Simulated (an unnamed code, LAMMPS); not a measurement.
# Structural relaxation of a frame of liquid aqueous FeCl2 from 298 K (168 atoms), part 3 of 3

Aim: bring a frame of liquid aqueous FeCl2 from 298 K (168 atoms) to a nearby minimum of the energy and see what moves.

unnamed code; Kohn-Sham DFT, PBE, PAW (set soft_2), plane waves.

The cell: 55 O, 110 H, 1 Fe and 2 Cl. The network of contacts between molecules at the start is that of the classical potential that made the cell. The functional has no dispersion term. The density was typed from a rule of thumb and may lie off the real one at this temperature. Without a Hubbard term or exact exchange, open shells on Fe are likely too delocalised.

So far, density (g/cm³): step 5 (structure statistics after relaxation) 1.10.

## (6) Single point at the relaxed geometry

One more single point at the end of the walk gives the fuller output and checks the residual forces.

File input.yaml:

```yaml
crystal:
  lattice:
    - [11.8865, 0.0, 0.0]
    - [0.0, 11.8865, 0.0]
    - [0.0, 0.0, 11.8865]
  atoms:
    - { symbol: O, position: [0.90281, 0.62408, 0.74388] }
    - { symbol: H, position: [0.92356, 0.70469, 0.75947] }
    - { symbol: H, position: [0.8229, 0.6147, 0.76705] }
    - { symbol: O, position: [0.29059, 0.84968, 0.36168] }
    - { symbol: H, position: [0.25553, 0.82362, 0.43345] }
    - { symbol: H, position: [0.26941, 0.79365, 0.30455] }
    - { symbol: O, position: [0.47591, 0.17812, 0.28856] }
    - { symbol: H, position: [0.49679, 0.21819, 0.35836] }
    - { symbol: H, position: [0.40852, 0.21665, 0.25884] }
    - { symbol: O, position: [0.90649, 0.30947, 0.91195] }
    - { symbol: H, position: [0.9578, 0.37501, 0.90769] }
    - { symbol: H, position: [0.95084, 0.24378, 0.88632] }
    - { symbol: O, position: [0.43185, 0.10895, 0.82649] }
    - { symbol: H, position: [0.40908, 0.18858, 0.81331] }
    - { symbol: H, position: [0.44535, 0.07723, 0.75101] }
    - { symbol: O, position: [0.63847, 0.14402, 0.9186] }
    - { symbol: H, position: [0.68907, 0.08138, 0.90075] }
    - { symbol: H, position: [0.56384, 0.12327, 0.88614] }
    - { symbol: O, position: [0.29336, 0.29438, 0.18104] }
    - { symbol: H, position: [0.3207, 0.34584, 0.12112] }
    - { symbol: H, position: [0.22917, 0.33282, 0.21632] }
    - { symbol: O, position: [0.70515, 0.35592, 0.81712] }
    - { symbol: H, position: [0.66692, 0.2886, 0.84697] }
    - { symbol: H, position: [0.78427, 0.34057, 0.84047] }
    - { symbol: O, position: [0.91668, 0.05601, 0.07184] }
    - { symbol: H, position: [0.85583, 0.99994, 0.07234] }
    - { symbol: H, position: [0.95211, 0.05403, 0.99739] }
    - { symbol: O, position: [0.71837, 0.94458, 0.65171] }
    - { symbol: H, position: [0.73005, 0.92686, 0.73251] }
    - { symbol: H, position: [0.76763, 0.01326, 0.63868] }
    - { symbol: O, position: [0.61177, 0.7827, 0.39435] }
    - { symbol: H, position: [0.69111, 0.79885, 0.41833] }
    [... 130 atom lines left out ...]
    - { symbol: O, position: [0.26767, 0.41261, 0.48526] }
    - { symbol: H, position: [0.33379, 0.42374, 0.43323] }
    - { symbol: H, position: [0.29269, 0.44134, 0.55864] }
    - { symbol: Fe, position: [0.0418, 0.04747, 0.2087], spin: 4.0 }
    - { symbol: Cl, position: [0.07218, 0.11264, 0.85169] }
    - { symbol: Cl, position: [0.1855, 0.68063, 0.19182] }
magnetization:
  spin_polarized: true
kpoints:
  mp_grid: { grid: [1, 1, 1] }
hamiltonian:
  xc: pbe
scf:
  occupations: { method: fermi_dirac, width: 0.025 }
  lower_state_search: "off"
output:
  forces: true
  stress: true
  populations: true
  dos:
    method: { smearing: { sigma: 0.08 } }
    de: 0.1
    projected: { site_lists: { Cl: [Cl], Fe: [Fe], H: [H], O: [O] } }
  eigenvalues: true
  write_density: true
  write_potential: true
  volumetric_format: npy
  elf: true
```

Launch:

```console
$ dft run input.yaml --threads 4 --pin off --max-ram 8192MiB --backend cpu --events-out ev --progress --plain --runs-dir out
```

Numbers of over 12 decimals in the logs are rounded to 6 here.

Log:

```text
[...]
Crystal: 168 atoms, lattice volume = 1679.430 Å³
Basis set: ecut = 420 eV, 32795 PW (Γ), exchange–correlation on 160×160×160 points (8 copies of the dense FFT grid, shifted against one another)
Bands: 405, of which v1, the nominal top of the filled ones, is band 235 counted from 1 (234 counted from 0)
Symmetry: 1 space group operations
[...]
k-points: 1
[... 9 lines on functional and potentials left out ...]
Starting moments: Σ|m| = 4 μB on 1 of 168 sites
[...]
SCF iter   1: F=—  HF=-39733.301667 eV  |F-HF|=—  |Δ(HF+E_count)|=         —  Δρ=1.11e-1 (↑6.00e-2 ↓1.11e-1)  dr2=5.36e2  dr2_m=1.99e1  M=0.005 μB ∫|m|=0.270 μB  β_m=0.30  ethr=3.10e-3  ⟨swp⟩=7.0  Hψ=4194  notcnv=0  defer=175
[...]
SCF iter  21: F=-39627.618073 eV  HF=-39627.618073 eV  |F-HF|=2.39e-9  |Δ(HF+E_count)|=   2.19e-9  Δρ=1.16e-6 (↑4.24e-7 ↓1.16e-6)  dr2=1.47e-8  dr2_m=4.63e-9  M=4.000 μB ∫|m|=4.061 μB  ethr=2.13e-11  ⟨swp⟩=18.0  Hψ=8165  notcnv=0
SCF 1 converged in 21 iterations: F = -39627.618073 eV  dr2 = 1.47e-8
[...]
WARN: The input density's exchange-correlation potential varies sharply where the density is thin. Do not read a vacuum level from v_tot or v_xc, or from such a field of the output density. On a cell that repeats whose density bears no net charge and no dipole along the vacuum's axis use v_es (v_loc + v_h of the components); [...]
SCF converged after 21 iterations
Magnetization: 4.0000 μB (237.0000 up, 233.0000 down)
Absolute magnetization: 4.0611 μB (∫|ρ↑−ρ↓|, with the PAW one-centre terms)
[...]
Per-site moments (μB) at R_I (Å): [(9.673673178188528e-7, 0.410535), (-1.7286407217251195e-7, 0.415227), (-2.3598214901635063e-7, 0.410535), (0.000148673, 0.405863), (2.330244167384392e-6, [...]
Free energy (F): -39627.618073 eV
[...]
Internal energy: -39627.618037 eV  (E = F + TS)
E sigma→0 (E₀):  -39627.618055 eV
Entropy (-TS):   -0.000036 eV (-0.000 meV/atom)
Fermi energy:    1.719746 eV
[...]
--- Forces (eV/Å), atoms counted from 1 ---
  atom   1  O      0.00343356     0.00435850    -0.00037820
  atom   2  H     -0.00289831    -0.00607320    -0.00097577
  atom   3  H     -0.00114209     0.00109130     0.00076596
  atom   4  O      0.00078332     0.00374315     0.00595649
  atom   5  H      0.00086909    -0.00026080    -0.00456225
  atom   6  H     -0.00186345    -0.00320226    -0.00077282
  atom   7  O      0.00087362     0.00333992     0.00539277
  atom   8  H      0.00190032    -0.00418972    -0.00255514
  atom   9  H     -0.00147815    -0.00104003    -0.00294830
  atom  10  O      0.00306144     0.00037128    -0.00045144
  atom  11  H     -0.00241388    -0.00218400    -0.00088763
  atom  12  H      0.00086766    -0.00156847    -0.00120096
  atom  13  O      0.00064760    -0.00083220     0.00000547
  atom  14  H      0.00000594    -0.00092398    -0.00063934
[...]
atom 167  Cl    -0.00264248     0.00299756    -0.01040341
  atom 168  Cl    -0.00014299     0.00128065    -0.00206535
  max |Σ_I F_I| component: 2.55e-5 eV/Å
--- Stress (GPa, compression-positive) ---
        0.354163      -0.019893       0.127326
       -0.019907       0.301936       0.130622
        0.127336       0.130641       0.232697
  P = ⅓ Tr σ = 0.2963 GPa (2.963 kbar)
--- Band table (eV) ---
[...]
--- Löwdin populations: 168 sites ---
  site symbol       q [e]    m [muB]
     0      O      6.6761     0.0000
     1      H      0.6227     0.0000
     2      H      0.6142    -0.0000
[...]
167     Cl      7.5257     0.0006
  spilling = 0.010326 (of n_electrons = 470.000000)
```

The job ended after 88 s (4 threads of Arm Neoverse V2, shared host; peak memory 3.7 GiB; 5.8 min of CPU time).

The program notes that the exchange-correlation potential is rough where the density is thin.

The run gave:

```yaml
free_energy: -39627.6181 eV
free_energy_per_atom: -235.8787 eV/atom
scf_cycles: 21
pressure: 0.2963 GPa
r_m_s_force_component: 0.00317 eV/Å
longest_force: 0.03508 eV/Å
fermi_energy: 1.72 eV
spacing_of_highest_filled_and_lowest_empty_level: 0.4849 eV
total_moment: 4 μB
absolute_moment: 4.061 μB
spilling_of_the_projection: 0.01033
```

Löwdin charges by element and coordination (they lack the spilled electrons, 0.029 e an atom on average):

| element | coordination | atoms | mean charge (e) | spread | least | most |
| --- | --- | --- | --- | --- | --- | --- |
| Cl | all | 2 | -0.538 | 0.0125 | -0.551 | -0.526 |
| Fe | all | 1 | 1.27 | 0 | 1.27 | 1.27 |
| H | all | 110 | 0.386 | 0.0087 | 0.358 | 0.415 |
| O | all | 55 | -0.688 | 0.0145 | -0.731 | -0.663 |
| O | 2 | 49 | -0.684 | 0.0106 | -0.718 | -0.663 |
| O | 3 | 6 | -0.716 | 0.0114 | -0.731 | -0.702 |

Magnetic moments by element and coordination:

| element | coordination | atoms | mean moment (μB) | spread | least | most |
| --- | --- | --- | --- | --- | --- | --- |
| Cl | all | 2 | 6.0e-4 | 0 | 6.0e-4 | 6.0e-4 |
| Fe | all | 1 | 3.39 | 0 | 3.39 | 3.39 |
| H | all | 110 | 1.0e-4 | 3.0e-4 | 0 | 0.0016 |
| O | all | 55 | 0.002 | 0.0055 | 0 | 0.02 |
| O | 2 | 49 | 1.0e-4 | 1.0e-4 | 0 | 4.0e-4 |
| O | 3 | 6 | 0.0175 | 0.0017 | 0.0146 | 0.02 |

Density of states as counts of states in windows of 1 eV (from the Fermi level), total and the larger projections:

| from (eV) | to (eV) | total up | total down | O p | H s | O s |
| --- | --- | --- | --- | --- | --- | --- |
| -18 | -17 | 0.0 | 0.0 | 0.0 | 0.0 | 0.0 |
| -17 | -16 | 1.1 | 1.1 | 0.0 | 0.1 | 0.0 |
| -16 | -15 | 0.9 | 0.9 | 0.0 | 0.1 | 0.0 |
| -15 | -12 | 0.0 | 0.0 | 0.0 | 0.0 | 0.0 |
| -12 | -11 | 2.7 | 2.6 | 3.7 | 1.6 | 0.0 |
| -11 | -10 | 41.6 | 41.5 | 57.7 | 23.8 | 0.1 |
| -10 | -9 | 10.7 | 10.9 | 15.2 | 6.1 | 0.0 |
| -9 | -8 | 8.0 | 7.6 | 11.6 | 1.8 | 1.5 |
| -8 | -7 | 21.3 | 21.1 | 33.1 | 3.8 | 4.3 |
| -7 | -6 | 21.9 | 22.5 | 37.5 | 2.2 | 3.8 |
| -6 | -5 | 19.7 | 18.5 | 35.6 | 0.4 | 0.6 |
| -5 | -4 | 43.4 | 44.6 | 79.1 | 0.5 | 0.1 |
| -4 | -3 | 3.8 | 1.9 | 1.2 | 0.1 | 0.0 |
| -3 | -2 | 1.8 | 0.0 | 0.3 | 0.0 | 0.0 |
| -2 | -1 | 1.2 | 0.0 | 0.3 | 0.0 | 0.0 |
| -1 | 0 | 0.0 | 1.0 | 0.0 | 0.0 | 0.0 |
| 0 | 1 | 1.0 | 3.0 | 0.1 | 1.3 | 0.5 |
| 1 | 2 | 0.1 | 1.7 | 0.1 | 0.2 | 0.1 |
| 2 | 3 | 6.0 | 6.4 | 0.9 | 6.7 | 2.1 |
| 3 | 4 | 12.0 | 12.0 | 1.7 | 11.5 | 3.0 |
| 4 | 5 | 11.9 | 11.9 | 1.6 | 8.8 | 2.0 |

The curve was stored every 0.10 eV, coarse against its broadening of 0.08 eV, so these counts are rough.

Between -26 and -18 eV lie 110 more states.

The levels nearest the highest filled one (over half full), pooled over k-points and spins:

| level less the highest filled one (eV) | occupation |
| --- | --- |
| -3.26 | 1 |
| -3.15 | 1 |
| -1.93 | 1 |
| -1.83 | 1 |
| -1.59 | 1 |
| 0 | 1 |
| 0.485 | 0 |
| 0.527 | 0 |
| 1.03 | 0 |
| 1.04 | 0 |
| 1.59 | 0 |
| 2.20 | 0 |

Spin density in the ab plane at fractional z = 0.192, with atoms of O and H and Fe and Cl within 0.2 Å of it.

Ten even steps from '0' (0.0 e/Å³) to '9' (4.9 e/Å³), each cell a mean:
```
000000000000000000000000000000000
000000000000000000000000000000000
000000000000000000000000000000000
000000000000000000000000000000000
000000000000000000000000000000000
000000000000000000000000000000000
000000000000000000000000000000000
000000000000000000000000000000000
000000000000000000000000000000000
000000000000000000000000000000000
000000000000000000000000000000000
000000000000000000000000000000000
000000000000000000000000000000000
000000000000000000000000000000000
000000000000000000000000000000000
000000000000000000000000000000000
000000000000000000000000000000000
000000000000000000000000000000000
000000000000000000000000000000000
000000000000000000000000000000000
000000000000000000000000000000000
121000000000000000000000000000000
496100000000000000000000000000000
143000000000000000000000000000000
```
Columns run along a (11.9 Å), rows up along b (11.9 Å). Atoms in or near the plane, at fractional coordinates: O at (0.29, 0.29), O at (0.76, 0.49), H at (0.79, 0.42), H at (0.81, 0.55), H at (0.59, 0.17), H at (0.01, 0.37), Fe at (0.04, 0.05), Cl at (0.19, 0.68).

ELF in the ab plane at fractional z = 0.192, with atoms of O and H and Fe and Cl within 0.2 Å of it. It is the smooth field of the valence electrons, not physical close to the nuclei.

Values, 13 rows by 16 columns, each cell a mean:
```
0.12 0.25 0.40 0.10 0.01 0.00 0.00 0.00 0.00 0.02 0.36 0.73 0.79 0.29 0.15 0.15
0.04 0.23 0.45 0.11 0.01 0.00 0.01 0.01 0.08 0.15 0.38 0.67 0.51 0.14 0.22 0.28
0.01 0.13 0.35 0.39 0.18 0.02 0.04 0.08 0.50 0.67 0.59 0.12 0.02 0.01 0.05 0.06
0.07 0.63 0.81 0.77 0.70 0.12 0.02 0.06 0.49 0.72 0.69 0.18 0.00 0.00 0.02 0.03
0.14 0.57 0.79 0.75 0.77 0.22 0.00 0.04 0.25 0.30 0.19 0.03 0.04 0.04 0.18 0.26
0.06 0.17 0.53 0.61 0.38 0.05 0.02 0.31 0.73 0.52 0.11 0.38 0.66 0.60 0.16 0.26
0.04 0.06 0.03 0.03 0.01 0.00 0.03 0.43 0.81 0.75 0.39 0.77 0.66 0.59 0.06 0.02
0.63 0.56 0.28 0.12 0.18 0.14 0.02 0.06 0.23 0.17 0.08 0.38 0.74 0.39 0.07 0.25
0.69 0.56 0.22 0.67 0.70 0.70 0.24 0.01 0.00 0.00 0.01 0.02 0.25 0.65 0.62 0.25
0.04 0.06 0.04 0.37 0.74 0.77 0.20 0.12 0.09 0.13 0.30 0.17 0.43 0.67 0.58 0.08
0.04 0.20 0.21 0.08 0.26 0.21 0.10 0.31 0.22 0.78 0.78 0.73 0.18 0.14 0.04 0.03
0.29 0.22 0.11 0.04 0.02 0.00 0.03 0.15 0.08 0.44 0.69 0.57 0.11 0.01 0.03 0.09
0.62 0.40 0.07 0.06 0.04 0.00 0.00 0.01 0.01 0.05 0.27 0.66 0.34 0.05 0.04 0.16
```
Columns run along a (11.9 Å), rows up along b (11.9 Å). Atoms in or near the plane, at fractional coordinates: O at (0.29, 0.29), O at (0.76, 0.49), H at (0.79, 0.42), H at (0.81, 0.55), H at (0.59, 0.17), H at (0.01, 0.37), Fe at (0.04, 0.05), Cl at (0.19, 0.68).

Mean Löwdin charges: Cl -0.54, Fe +1.27, H +0.39, O -0.69 e (they miss 1.0 % of the electrons, so they add up to more than the cell's charge). The cell holds a total moment of 4.00 μB.

A closer look about Fe166, the only Fe atom: 13 atoms, nearest first, numbered in the order of the input, with positions taken from that point.

| atom | x | y | z | distance (Å) | bonds | Löwdin charge (e) | moment (μB) |
| --- | --- | --- | --- | --- | --- | --- | --- |
| Fe166 | 0.00 | 0.00 | 0.00 | 0.00 | 6 | 1.27 | 3.39 |
| O43 | -0.72 | 1.37 | 1.38 | 2.08 | 3 | -0.71 | 0.02 |
| O97 | 0.99 | 1.39 | -1.27 | 2.13 | 3 | -0.72 | 0.02 |
| O73 | 0.98 | -1.48 | -1.18 | 2.13 | 3 | -0.70 | 0.02 |
| O154 | 1.78 | 0.03 | 1.21 | 2.15 | 3 | -0.73 | 0.02 |
| O136 | -1.28 | -1.50 | 0.90 | 2.17 | 3 | -0.73 | 0.02 |
| O25 | -1.49 | 0.10 | -1.63 | 2.21 | 3 | -0.70 | 0.01 |
| H44 | -0.33 | 2.28 | 1.24 | 2.61 | 1 | 0.39 | 0.00 |
| H137 | -2.17 | -1.47 | 0.45 | 2.66 | 1 | 0.39 | 0.00 |
| H74 | 1.81 | -1.16 | -1.61 | 2.68 | 1 | 0.39 | 0.00 |
| H27 | -1.07 | 0.08 | -2.51 | 2.73 | 1 | 0.39 | 0.00 |
| H99 | 0.97 | 1.26 | -2.25 | 2.75 | 1 | 0.37 | 0.00 |
| H156 | 2.17 | -0.84 | 1.47 | 2.75 | 1 | 0.38 | 0.00 |

The column of bonds counts only the pairs H-O within 1.21 Å, O-Fe within 2.62 Å; other neighbours, such as metal atoms beside each other in a compound, aren't counted, and periodic images can show an atom twice.

## (7) Results

| Property | Result |
| --- | --- |
| energy change in the relaxation | -53.83 meV/atom |
| r.m.s. displacement | 0.72 Å |
| largest displacement | 1.461 Å |
| free energy per atom | -235.8787 eV/atom |
| pressure | 0.2963 GPa |
| r.m.s. force component | 0.00317 eV/Å |
| gap (highest filled to lowest empty level) | 0.4849 eV |
| wall time of the 3 DFT runs | 20 min |

What this shows: Relaxation lowers the energy by 53.8 meV/atom and moves atoms by 0.72 Å r.m.s.; the r.m.s. force component goes from 0.51 to 0.0032 eV/Å, the pressure goes from -1.3 to 0.30 GPa, and the gap from 0.188 to 0.485 eV. By the final cutoffs no bond was broken or made. From the first step to the last the energy fell by 9.043 eV, and the largest move was 1.46 Å (H108). The O-Fe bonds change most in mean length: from 2.047 Å (spread 0.075) to 2.143 Å (spread 0.040). By these cutoffs all Fe atoms have 6, all H atoms have 1 and 89 % of O atoms have 2 bonded neighbours. The 55 water molecules hold 3.53 hydrogen bonds each to other water on average, with a mean O–O distance of 2.77 Å. The highest filled and lowest empty levels differ by 0.485 eV (at Γ alone); a semilocal functional tends to put such gaps too low. In a disordered cell it changes from sample to sample and from frame to frame. The cell holds a total moment of 4.00 μB.

What to keep in mind: In the spin-polarised runs the search for a state of lower energy was switched off. The network of contacts between molecules at the start is that of the classical potential that made the cell; in DFT atoms moved by 0.72 Å r.m.s. The run was spin polarised, started with a moment on one atom, ending at 4.0 μB in the cell; that starting order needn't be the real material's, and it bears on forces, charges and levels. With open d shells in the cell, the gap can be one between d levels of these ions, not the gap of the host.

[Logs are printed without paths, hosts, clocks, repeated set-up lines and the standing remarks that a program may print on its own settings, such as how far it seeks lower states.]

[Hosts, paths, dates, database ids (printed as entryN), source tags and the programs' standing remarks are cut or masked in the printed files.]
